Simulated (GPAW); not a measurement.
Records of electronic-structure calculations.

## honeycomb GeS monolayer in an electric field

The cell holds 2 atoms: 1 S and 1 Ge. Cell: a = 3.490 Å, b = 3.490 Å, c = 17.360 Å, α = 90.0°, β = 90.0°, γ = 120.0°. Vacuum lies along c.

```xyz
2
Lattice="3.4900 0.0000 0.0000 -1.7450 3.0224 0.0000 0.0000 0.0000 17.3600" Properties=species:S:1:pos:R:3
S     1.7450    1.0075    8.0000
Ge    0.0000    2.0149    9.3600
```

```
method                                                                              : GPAW, PAW setups; slab in vacuum (and 2 further levels or steps)
program                                                                             : GPAW 26.7.0
settings of one run                                                                 : mode pw, cutoff 400 eV, PBE, k mesh (9, 9), fermi-dirac smearing, smearing width 0.05 eV, nbands 200, dipole on, probe 5.8 Å, vac 8 Å
cost                                                                                : 9 runs, 2.3 min in all on 1 thread of AMD EPYC 7R13 (Zen 3), shared host (the runs of this entry)
notes                                                                               : The levels nearest the Fermi level on the mesh lie 2.53 eV apart, so the slab is gapped there: the smearing puts the Fermi level inside the gap, and from either face the ionisation energy is the work function plus 1.3 eV. Both are Kohn-Sham levels on the mesh, and semilocal gaps are too small, so the affinity tends to come out too large and the ionisation energy too small. The relaxation of atoms and cell ran in a fully periodic cell without the dipole layer, so the atoms of this polar layer felt a small spurious field. The layer’s cell and atoms come from the relaxation; spin-orbit coupling and temperature are left out.
work function, upper and lower face (Fermi level placed in the gap by the smearing) : 4.531 and 5.268 eV
ionisation energy from the upper face (highest filled level on the mesh)            : 5.83 eV
electron affinity from the upper face (lowest empty Kohn-Sham level on the mesh)    : 3.30 eV
dipole along the normal                                                             : 0.0435 e Å
induced dipole per field                                                            : 0.220 e Å per V/Å
out-of-plane polarisability per area, α/(ε0 A)                                      : 3.77 Å
```

The field induces 0.220 e Å per V/Å, a polarisable thickness α/(ε0 A) of 3.77 Å beside 1.36 Å between the outermost nuclei. A perfect conductor would give the distance between its two image planes; a dielectric of thickness t gives t(1 - 1/ε). The two faces differ by 0.74 eV, the step that the slab's dipole makes (e p/(ε0 A) gives 0.75 eV), so the dipole layer is needed.

[Logs are printed without paths, hosts, clocks, repeated set-up lines and the standing remarks that a program may print on its own settings, such as how far it seeks lower states.]

[Hosts, paths, dates, database ids (printed as entryN), source tags and the programs' standing remarks are cut or masked in the printed files.]
